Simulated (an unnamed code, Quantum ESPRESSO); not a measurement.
# black arsenene, 1 layer against a metal electrode: the electrode's level over the Fermi level at a withheld member of a series

**Set-up.** Quantum ESPRESSO 7.5, PBE, GBRV ultrasoft. The slab is relaxed neutral under PBE-D3(BJ), then held. ESM with bc3: vacuum below and a metal electrode about 6 Å above the top atoms. Fermi-Dirac smearing of 0.004 Ry and a dense mesh. Charges are set per cell from the starting area. The series steps the charge of the slab (positive: electrons removed).

```
charge of the slab  electrode's level over the Fermi level (eV)
     1 ×10¹³ e/cm²                                        5.154
     2 ×10¹³ e/cm²                                        6.159
     3 ×10¹³ e/cm²                                        7.134
   4.5 ×10¹³ e/cm²                                        8.561
     6 ×10¹³ e/cm²                                        9.977
     8 ×10¹³ e/cm²                                       11.865
```

One more run was made and is withheld. What is the electrode's level over the Fermi level at 7 ×10¹³ e/cm²?

By hand: The rows at 6 ×10¹³ e/cm² and 8 ×10¹³ e/cm² give a slope of (11.865 − (9.977))/(8 − (6)) = 0.944, so a straight line gives 10.921 eV. A parabola through these and the row at 4.5 ×10¹³ e/cm² gives 10.921 eV.

What the calculation gave: 10.921 eV. The line misses by 0.000 and the parabola by 0.000 eV. Both misses are under 5 % of the step from the nearer row.

Caveats: Vacuum fills the gap; ions don't answer the charge; added electrons can spill towards the electrode at the most negative charges. Charges count on the starting cell, which the relaxation changed by some per cent. Members without a usable value, or on the other side of zero field or charge, are not listed.

Measured cost of this study's runs, whether or not they are used above (Quantum ESPRESSO's pw.x, SCF, PBE, As, 4 atoms, k-mesh 16×20×1, cutoff 40 Ry): 10 runs, 3.3 to 5 min each, on 4 MPI ranks of Intel Xeon Platinum 8259CL at 2.50GHz (Skylake/Cascade Lake), shared host.

[Logs are printed without paths, hosts, clocks, repeated set-up lines and the standing remarks that a program may print on its own settings, such as how far it seeks lower states.]
